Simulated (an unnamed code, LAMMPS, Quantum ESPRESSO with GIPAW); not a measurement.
# 29Si and 23Na NMR of a model of gallosilicate glass, part 3 of 3

LAMMPS, the unnamed code and Quantum ESPRESSO with GIPAW; PBE.

So far. Step 3 (Field gradients): Valence density in the ab plane at fractional z = 0.611, with atoms of Ga and K and Na and O within 0.2 Å of it. It is the smooth field of the valence electrons, not physical close to the nuclei.

## 5. Magnetic response

Level of this step: DFT, PBE, plane-wave PAW (pslibrary 1.0.0 recipes), scalar-relativistic, GIPAW shieldings (Quantum ESPRESSO with GIPAW).

Linear response to a magnetic field of long wavelength gives the induced current, and from it the shielding tensor of every atom at once.

nmr.in

```
&inputgipaw
  job = 'nmr'
  prefix = 'x'
  tmp_dir = './tmp/'
  restart_mode = 'from_scratch'
  verbosity = 'low'
  q_gipaw = 0.01
  spline_ps = .true.
  conv_threshold = 1.0d-12
  use_nmr_macroscopic_shape = .false.
  pawproj(1) = .true.
  pawproj(2) = .true.
  pawproj(3) = .true.
  pawproj(4) = .true.
  pawproj(5) = .true.
/
```

Started as:

```bash
> mpirun -np 4 gipaw.x -in nmr.in > nmr.out
```

Log:

```text
[banner, memory and clock lines left out]
[a note of our patched build left out]

     Parallelizing q-star over 1 images

     IMPORTANT: XC functional enforced from input :
     Exchange-correlation= PBE
                           (   1   4   3   4   0   0   0)
     Any further DFT definition will be discarded
     Please, verify this is what you really want

     In Ga.pbe-dn-kjpaw_psl.1.0.0-gipaw.UPF the largest augmentation function (projectors 3 and 5, L = 1) is 5.5 times
     as large as its charge; the limit is 4.5
     Functions over the limit replaced by smooth ones with the moment of the charge, as in the saved run: 1

     Check: negative core charge=   -0.000001
[...]
projs nearly linearly dependent: l=0  n1,n2= 1, 2  s=  0.99585241
[...]
alpha_pv=     99.6680 eV

     spline_ps is .false., expect some extrapolation errors

     q-space interpolation up to    84.00 Rydberg

     GIPAW job: nmr
     NMR macroscopic correction: no
[...]
Computing the magnetic susceptibility     isolve=0    ethr=  0.1000E-11
     Starting from scratch
     k-point #    1 of     1      pool #  1

     End of magnetic susceptibility calculation

     f-sum rule (1st term):
          -217.4291          0.2977          0.2197
             0.3035       -217.5622          0.1819
             0.2159          0.1896       -217.6861

     f-sum rule (2nd term):
            -6.0313          0.0100          0.0187
             0.0083         -6.0017         -0.0098
             0.0208         -0.0098         -5.9294

     f-sum rule (should be  -223.4009):
          -223.4604          0.3077          0.2384
             0.3118       -223.5639          0.1721
             0.2367          0.1798       -223.6155

[... susceptibilities left out ...]
     Contributions to the NMR chemical shifts: -------------------------------

     Macroscopic shape contribution in ppm:                    0.00
             0.0000          0.0000          0.0000
             0.0000          0.0000          0.0000
             0.0000          0.0000          0.0000

     Core contribution in ppm:

     Atom  1  Si  pos: (  0.815249  0.978244  1.038734)  core sigma:         837.79
     Atom  2  Si  pos: (  0.990159  0.566783  1.112492)  core sigma:         837.79
     Atom  3  Si  pos: (  0.009340  1.240800  0.698402)  core sigma:         837.79
     Atom  4  Si  pos: (  0.502759  0.611194  0.506614)  core sigma:         837.79
     Atom  5  Ga  pos: (  0.275538  0.359040  0.821732)  core sigma:        2363.10
     Atom  6  Ga  pos: (  0.281987  1.000077  0.391279)  core sigma:        2363.10
     Atom  7  K   pos: (  0.279555  0.906861  0.871617)  core sigma:        1193.41
     Atom  8  K   pos: (  0.838297  0.129847  0.156188)  core sigma:        1193.41
     Atom  9  K   pos: (  0.704907  0.208838  0.839091)  core sigma:        1193.41
     Atom 10  K   pos: (  0.448008  0.420028  1.264051)  core sigma:        1193.41
     Atom 11  K   pos: (  0.033553  0.602938  0.550569)  core sigma:        1193.41
     Atom 12  K   pos: (  0.809302  0.694810  0.190232)  core sigma:        1193.41
     Atom 13  Na  pos: (  0.676165  0.639863  0.861228)  core sigma:         377.27
     Atom 14  Na  pos: (  0.490097  1.171794  1.311472)  core sigma:         377.27
     Atom 15  Na  pos: (  0.653084  0.994621  0.593539)  core sigma:         377.27
     Atom 16  Na  pos: (  0.113607  0.042922  1.084935)  core sigma:         377.27
     Atom 17  Na  pos: (  0.277832  0.766334  1.426819)  core sigma:         377.27
     Atom 18  Na  pos: (  0.422626  0.210909  0.432760)  core sigma:         377.27
     Atom 19  O   pos: (  0.471307  0.501934  0.315238)  core sigma:         271.07
     Atom 20  O   pos: (  0.973458  1.107081  0.931918)  core sigma:         271.07
     Atom 21  O   pos: (  0.466228  0.471349  0.686296)  core sigma:         271.07
     Atom 22  O   pos: (  0.058684  0.446977  0.006887)  core sigma:         271.07
[...]
Atom 11  K   pos: (  0.033553  0.602938  0.550569)  Total sigma:        1150.95
[...]
K      11    anisotropy:     87.13    eta:    0.7728
[...]
Atom 12  K   pos: (  0.809302  0.694810  0.190232)  Total sigma:        1146.23
[...]
K      12    anisotropy:     73.86    eta:    0.8894
[...]
Atom 13  Na  pos: (  0.676165  0.639863  0.861228)  Total sigma:         519.45
[...]
Na     13    anisotropy:    -32.56    eta:    0.5132
[...]
Atom 14  Na  pos: (  0.490097  1.171794  1.311472)  Total sigma:         519.17
[...]
Na     14    anisotropy:    -40.36    eta:    0.7129
[...]
Atom 15  Na  pos: (  0.653084  0.994621  0.593539)  Total sigma:         527.79
[...]
Na     15    anisotropy:    -26.37    eta:    0.7039
[...]
Atom 16  Na  pos: (  0.113607  0.042922  1.084935)  Total sigma:         520.92
[...]
Na     16    anisotropy:    -47.94    eta:    0.4266
[...]
Atom 17  Na  pos: (  0.277832  0.766334  1.426819)  Total sigma:         511.06
[...]
Na     17    anisotropy:    -53.89    eta:    0.5573
[...]
Atom 18  Na  pos: (  0.422626  0.210909  0.432760)  Total sigma:         535.55
[...]
Na     18    anisotropy:     31.55    eta:    0.6708
[...]
Atom 19  O   pos: (  0.471307  0.501934  0.315238)  Total sigma:         189.85
[...]
O      19    anisotropy:     64.59    eta:    0.7997
[...]
Atom 20  O   pos: (  0.973458  1.107081  0.931918)  Total sigma:         164.68
[...]
O      20    anisotropy:     61.14    eta:    0.4885
[...]
Atom 21  O   pos: (  0.466228  0.471349  0.686296)  Total sigma:         171.97
[...]
O      21    anisotropy:    -76.08    eta:    0.9359
[...]
Atom 22  O   pos: (  0.058684  0.446977  0.006887)  Total sigma:         175.59
[...]
O      22    anisotropy:     32.09    eta:    0.9418
[...]
Atom 23  O   pos: (  0.146293  0.265255  0.620760)  Total sigma:         181.29
[...]
O      23    anisotropy:     41.87    eta:    0.3721
[...]
Atom 24  O   pos: (  0.363009  0.202735  0.987547)  Total sigma:         178.95
[...]
O      24    anisotropy:    -61.33    eta:    0.7560
[...]
Atom 25  O   pos: (  0.161965  0.923908  0.187997)  Total sigma:         203.94
[...]
O      25    anisotropy:     36.32    eta:    0.7875
[...]
Atom 26  O   pos: (  0.937195  0.789961  1.079733)  Total sigma:         164.78
[...]
O      26    anisotropy:     67.18    eta:    0.2483
[...]
Atom 27  O   pos: (  0.775602  1.085728  1.226907)  Total sigma:         157.33
[...]
O      27    anisotropy:    -55.47    eta:    0.3487
[...]
Atom 28  O   pos: (  0.153251  1.112785  0.586410)  Total sigma:         176.39
[...]
O      28    anisotropy:     66.29    eta:    0.8122
[...]
Atom 29  O   pos: (  0.353961  0.782856  0.526138)  Total sigma:         149.16
[...]
O      29    anisotropy:    -53.90    eta:    0.7069
[...]
Atom 30  O   pos: (  0.708108  0.688357  0.536615)  Total sigma:         160.04
[...]
O      30    anisotropy:    -88.29    eta:    0.8548
[...]
Atom 31  O   pos: (  0.818103  1.255659  0.634807)  Total sigma:         175.54
[...]
O      31    anisotropy:    -77.33    eta:    0.5670
[...]
Atom 32  O   pos: (  0.135274  0.557129  0.907261)  Total sigma:         159.14
[...]
O      32    anisotropy:    -49.18    eta:    0.7684
[...]
Atom 33  O   pos: (  0.638475  0.937926  0.916282)  Total sigma:         187.28
[...]
O      33    anisotropy:     68.00    eta:    0.2472
[...]
Atom 34  O   pos: (  0.801686  0.453676  1.090971)  Total sigma:         162.10
[...]
O      34    anisotropy:     29.79    eta:    0.6120
[...]
Atom 35  O   pos: (  0.474783  1.152930  0.347755)  Total sigma:         171.99
[...]
O      35    anisotropy:    -82.93    eta:    0.6563
[...]
```

This build of gipaw.x prints that it isn't audited and that its numbers are no references by themselves.

The f-sum rule, a check on cutoff and mesh, is missed by at most 0.21 electrons on its diagonal, or 0.006 an atom. Its off-diagonal terms don't vanish on a single k-point.

## 6. NMR parameters atom by atom

To read the numbers as a spectroscopist would, each atom is sorted by its first and second neighbours.

Reference lines, from the same functional and files: 29Si: δ = (307.6 − σ) / 1.246, zero at TMS, fitted to 11 measured sites in Al2Si2O5(OH)4, Al2SiO5, BaSiO3, Li2Si2O5, LiAlSi2O6, Mg3Si4O10(OH)2, Na2Si2O5, SiO2 and SrLi2SiO4 and others, with a scatter of 1.4 ppm (standard error over the points kept); 23Na: δ = (558.5 − σ) / 1.367, zero at aqueous Na+, fitted to 5 measured sites in Na2S, Na2Si2O5, NaCl, NaF and NaOH, with a scatter of 2.9 ppm (standard error over the points kept). Those crystals were relaxed in atoms and cell by the unnamed code on the PAW set used for this model (soft_1). The σ that goes into the lines is σ_iso plus the shape term of a spherical sample, 6.6 ppm here. The silicon line rests on four-coordinate oxides alone.

The shieldings hold no macroscopic shape term. Neighbours count within bond cut-offs, each next neighbour once, also across a shared edge; Qn counts bridges to any network cation, and angles are those at anions between two network cations; modifiers count anions within a fixed reach (Li 2.6, Na and Ca 3.0, Sr 3.2, Ba 3.4, K 3.45 Å to O), and bonds to H stay out of an anion's mean; (×n) marks like atoms. Qn is a tetrahedron with n bridging anions; a number in brackets is a coordination number. C_Q is for 23Na, 17O, 71Ga and 39K.

| atom | surroundings | further | mean bond (Å) | bridge angle (°) | σ_iso (ppm) | span (ppm) | δ_iso (ppm) | C_Q (MHz) | η_Q |
| --- | --- | --- | --- | --- | --- | --- | --- | --- | --- |
| Si1 | Q2 | next 2 Si | 1.652 | 150 | 401.5 | 138.3 | -80.7 | - | - |
| Si2 | Q2 | next 1 Ga, 1 Si | 1.659 | 148 | 397.0 | 130.9 | -77.1 | - | - |
| Si3 | Q3 | next 2 Ga, 1 Si | 1.648 | 146 | 403.2 | 121.2 | -82.0 | - | - |
| Si4 | Q2 | next 2 Ga | 1.662 | 140 | 388.4 | 84.5 | -70.2 | - | - |
| Ga5 | Ga[4] | next 3 Si | 1.873 | 138 | 1509 | 358 | - | -19.90 | 0.42 |
| Ga6 | Ga[4] | next 2 Si | 1.883 | 150 | 1483 | 379 | - | -22.2 | 0.85 |
| K7 | K[6] | - | 2.782 | - | 1172.6 | 48.8 | - | -2.75 | 0.47 |
| K8 | K[4] | - | 2.753 | - | 1173.3 | 92.0 | - | 6.45 | 0.76 |
| K9 | K[7] | - | 2.889 | - | 1133.8 | 64.9 | - | -3.07 | 0.72 |
| K10 | K[5] | - | 2.828 | - | 1158.4 | 32.7 | - | 3.12 | 0.94 |
| K11 | K[4] | - | 2.672 | - | 1151.0 | 109.6 | - | 5.45 | 0.98 |
| K12 | K[6] | - | 2.853 | - | 1146.2 | 95.8 | - | -5.03 | 0.42 |
| Na13 | Na[5] | - | 2.429 | - | 519.4 | 38.1 | 23.7 | 5.64 | 0.14 |
| Na14 | Na[4] | - | 2.396 | - | 519.2 | 49.9 | 23.9 | 4.65 | 0.55 |
| Na15 | Na[5] | - | 2.461 | - | 527.8 | 32.6 | 17.6 | 4.89 | 0.76 |
| Na16 | Na[4] | - | 2.367 | - | 520.9 | 54.8 | 22.6 | 7.20 | 0.28 |
| Na17 | Na[3] | - | 2.241 | - | 511.1 | 63.9 | 29.8 | 8.74 | 0.16 |
| Na18 | Na[5] | - | 2.505 | - | 535.6 | 38.6 | 11.9 | 5.17 | 0.70 |
| O19 | non-bridging Si-O | near 2 K, 2 Na | 1.639 | - | 189.9 | - | - | -2.94 | 0.20 |
| O20 | bridging Si-O-Si | near 2 K, 1 Na | 1.694 | 140 | 164.7 | - | - | -5.26 | 0.31 |
| O21 | bridging Ga-O-Si | near 1 K, 2 Na | 1.804 | 142 | 172.0 | - | - | -5.14 | 0.16 |
| O22 | non-bridging Si-O | near 3 K, 1 Na | 1.626 | - | 175.6 | - | - | -2.94 | 0.05 |
| O23 | bridging Ga-O-Si | near 1 K, 1 Na | 1.775 | 137 | 181.3 | - | - | -5.03 | 0.32 |
| O24 | non-bridging Ga-O | near 2 K, 2 Na | 1.797 | - | 178.9 | - | - | -5.37 | 0.06 |
| O25 | non-bridging Ga-O | near 1 K, 3 Na | 1.826 | - | 203.9 | - | - | -4.30 | 0.23 |
| O26 | bridging Si-O-Si | near 2 K, 1 Na | 1.693 | 161 | 164.8 | - | - | -5.88 | 0.06 |
| O27 | non-bridging Si-O | near 2 K, 2 Na | 1.622 | - | 157.3 | - | - | -2.95 | 0.12 |
| O28 | bridging Ga-O-Si | near 1 K, 1 Na | 1.776 | 161 | 176.4 | - | - | -5.51 | 0.09 |
| O29 | bridging Ga-O-Si | near 2 K, 1 Na | 1.817 | 139 | 149.2 | - | - | -4.93 | 0.23 |
| O30 | non-bridging Si-O | near 2 K, 2 Na | 1.630 | - | 160.0 | - | - | -2.91 | 0.20 |
| O31 | non-bridging Si-O | near 2 K, 1 Na | 1.602 | - | 175.5 | - | - | -2.92 | 0.11 |
| O32 | bridging Ga-O-Si | near 2 K | 1.787 | 136 | 159.1 | - | - | -5.19 | 0.33 |
| O33 | non-bridging Si-O | near 2 K, 2 Na | 1.611 | - | 187.3 | - | - | -2.83 | 0.30 |
| O34 | non-bridging Si-O | near 3 K, 1 Na | 1.626 | - | 162.1 | - | - | -2.80 | 0.13 |
| O35 | non-bridging Ga-O | near 2 K, 3 Na | 1.840 | - | 172.0 | - | - | -4.21 | 0.10 |

Gathered by surroundings (P_Q = |C_Q| (1 + η²/3)^½):

| nucleus | surroundings | atoms | scale | mean (ppm) | range (ppm) | mean P_Q (MHz) |
| --- | --- | --- | --- | --- | --- | --- |
| 29Si | Q2 | 3 | δ_iso | -76.0 | -80.7 to -70.2 | - |
| 29Si | Q3 | 1 | δ_iso | -82.0 | - | - |
| 23Na | Na[3] | 1 | δ_iso | 29.8 | - | 8.78 |
| 23Na | Na[4] | 2 | δ_iso | 23.2 | 22.6 to 23.9 | 6.08 |
| 23Na | Na[5] | 3 | δ_iso | 17.7 | 11.9 to 23.7 | 5.53 |
| 17O | bridging Si-O-Si | 2 | σ_iso | 164.7 | 164.7 to 164.8 | 5.61 |
| 17O | bridging Ga-O-Si | 5 | σ_iso | 167.6 | 149.2 to 181.3 | 5.21 |
| 17O | non-bridging Si-O | 7 | σ_iso | 172.5 | 157.3 to 189.9 | 2.91 |
| 17O | non-bridging Ga-O | 3 | σ_iso | 185.0 | 172.0 to 203.9 | 4.64 |
| 71Ga | Ga[4] | 2 | σ_iso | 1496 | 1483 to 1509 | 22.58 |
| 39K | K[7] | 1 | σ_iso | 1133.8 | - | 3.32 |
| 39K | K[5] | 1 | σ_iso | 1158.4 | - | 3.55 |
| 39K | K[6] | 2 | σ_iso | 1159.4 | 1146.2 to 1172.6 | 4.01 |
| 39K | K[4] | 2 | σ_iso | 1162.1 | 1151.0 to 1173.3 | 6.64 |

Simulated spectrum: 29Si MAS at 20 kHz, 14.1 T (119.4 MHz), lines broadened by 4 ppm; rigid lattice, with dipolar and J couplings left out.

δ (ppm), intensity and a bar:
```
    -53.7       0.00 
    -55.0       0.00 
    -56.2       0.00 
    -57.5       0.00 
    -58.8       0.00 
    -60.1       0.01 
    -61.4       0.01 
    -62.7       0.01 
    -64.0       0.02 
    -65.2       0.03 #
    -66.5       0.08 ##
    -67.8       0.22 ######
    -69.1       0.44 #############
    -70.2       0.54 ################
    -70.4       0.54 ################
    -71.7       0.38 ###########
    -72.9       0.20 ######
    -74.2       0.20 ######
    -75.5       0.38 ###########
    -76.8       0.59 ##################
    -78.1       0.66 ####################
    -79.4       0.76 #######################
    -80.6       0.97 #############################
    -81.2       1.00 ##############################
    -81.9       0.94 ############################
    -83.2       0.60 ##################
    -84.5       0.26 ########
    -85.8       0.09 ###
    -87.1       0.04 #
    -88.3       0.02 #
    -89.6       0.02 
    -90.9       0.01 
    -92.2       0.01 
    -93.5       0.01 
    -94.8       0.01 
    -96.0       0.01 
    -97.3       0.00 
    -98.5       0.00
```

Well-separated maxima, weaker and overlapping ones left out (ppm: height): -70.2: 0.54, -81.2: 1.00.

Simulated spectrum: 23Na fast MAS, 16.4 T (184.8 MHz), central transition to second order, lines broadened by 5 ppm; rigid lattice, with dipolar and J couplings and satellite transitions left out.

(δ (ppm), intensity): (48.1, 0.00), (42.8, 0.00), (37.5, 0.00), (32.2, 0.01), (27.0, 0.02), (21.7, 0.13), (16.4, 0.47), (11.1, 0.83), (5.9, 0.89), (1.0, 1.00), (0.6, 1.00), (-4.7, 0.93), (-9.9, 0.85), (-15.2, 0.62), (-20.5, 0.38), (-25.8, 0.32), (-31.0, 0.29), (-36.3, 0.20), (-41.6, 0.15), (-46.8, 0.11), (-52.1, 0.12), (-57.4, 0.09), (-62.7, 0.06), (-67.9, 0.03), (-73.2, 0.02), (-78.5, 0.01), (-83.7, 0.01), (-89.0, 0.01), (-94.3, 0.01), (-99.6, 0.01), (-104.8, 0.01), (-110.1, 0.00), (-115.4, 0.00), (-120.6, 0.00), (-125.9, 0.00), (-131.2, 0.00), (-136.0, 0.00)

Well-separated maxima, weaker and overlapping ones left out (ppm: height): 1.0: 1.00.

## 7. Results

```json
{
  "non-bridging anions per network cation": "1.67",
  "29Si in Q2": "3 atoms, mean δ_iso -76.0 ppm",
  "29Si in Q3": "1 atom, mean δ_iso -82.0 ppm",
  "23Na, Na with 3 neighbours": "1 atom, mean δ_iso 29.8 ppm, mean P_Q 8.78 MHz",
  "23Na, Na with 4 neighbours": "2 atoms, mean δ_iso 23.2 ppm, mean P_Q 6.08 MHz",
  "23Na, Na with 5 neighbours": "3 atoms, mean δ_iso 17.7 ppm, mean P_Q 5.53 MHz",
  "17O, bridging Si-O-Si": "2 atoms, mean σ_iso 164.7 ppm, mean P_Q 5.61 MHz",
  "17O, bridging Ga-O-Si": "5 atoms, mean σ_iso 167.6 ppm, mean P_Q 5.21 MHz",
  "17O, non-bridging Si-O": "7 atoms, mean σ_iso 172.5 ppm, mean P_Q 2.91 MHz",
  "17O, non-bridging Ga-O": "3 atoms, mean σ_iso 185.0 ppm, mean P_Q 4.64 MHz",
  "71Ga, Ga with 4 neighbours": "2 atoms, mean σ_iso 1496 ppm, mean P_Q 22.58 MHz",
  "39K, K with 7 neighbours": "1 atom, mean σ_iso 1133.8 ppm, mean P_Q 3.32 MHz",
  "39K, K with 5 neighbours": "1 atom, mean σ_iso 1158.4 ppm, mean P_Q 3.55 MHz",
  "39K, K with 6 neighbours": "2 atoms, mean σ_iso 1159.4 ppm, mean P_Q 4.01 MHz",
  "39K, K with 4 neighbours": "2 atoms, mean σ_iso 1162.1 ppm, mean P_Q 6.64 MHz"
}
```

**Reading.** The 35 atoms fall into 14 classes of surroundings; 29Si covers δ_iso -82.0 to -70.2 ppm over Q2 and Q3. The mean 29Si shift falls with the number of bridging anions, by 6 ppm per bridge from Q2 to Q3, the order on which Qn assignments rest, though the sites also differ in their next neighbours, which move the shift too. The 23Na shift falls as the mean bond lengthens (correlation -0.91 over 6 atoms). Non-bridging oxygens have smaller couplings than bridging ones (mean P_Q 3.4 against 5.3 MHz), as their bonds to the modifiers are more ionic. The 39K classes overlap, and bond length explains only part of their spread (correlation with the shift (read from the shieldings) +0.48 over 6 atoms). The cell grew by 11.7 % in volume. The shares of structural units belong to this one small cell, cooled at 50 K/ps, and are not those of a real glass; strain and the lack of motion tend to raise C_Q of tetrahedral and modifier sites. The swapped cations sit on sites inherited from the quenched model, so the network has not adjusted to them beyond a local relaxation. In tests on four oxide crystals this set-up gave field gradients 4 to 9 % above those of a second PAW code at oxygen, and 6 % below at Al in corundum. The response used a single k-point, (¼, ¼, ¼). In tests on three oxide cells of about 25 atoms that left errors of 1 to 3.5 ppm on Si and Al, under 1 ppm on B, Li and H and 5 to 12 ppm on O (r.m.s., against a shifted 2×2×2 mesh); other nuclei were not tested. Spans missed by up to 10 ppm on Si and Al and by tens of ppm on O, so none are given for anions.

[Banner, clock, file and message-heading lines were taken out of the pw.x and gipaw.x logs.]

[Logs are printed without paths, hosts, clocks, repeated set-up lines and the standing remarks that a program may print on its own settings, such as how far it seeks lower states.]

[Hosts, paths, dates, database ids (printed as entryN), source tags and the programs' standing remarks are cut or masked in the printed files.]

[Where a shifted k mesh is named, it is that of the shielding runs; field gradients and relaxations by the unnamed code can have run on the unshifted mesh.]

[This study's Quantum ESPRESSO runs used a patched development version (8.0dev).]
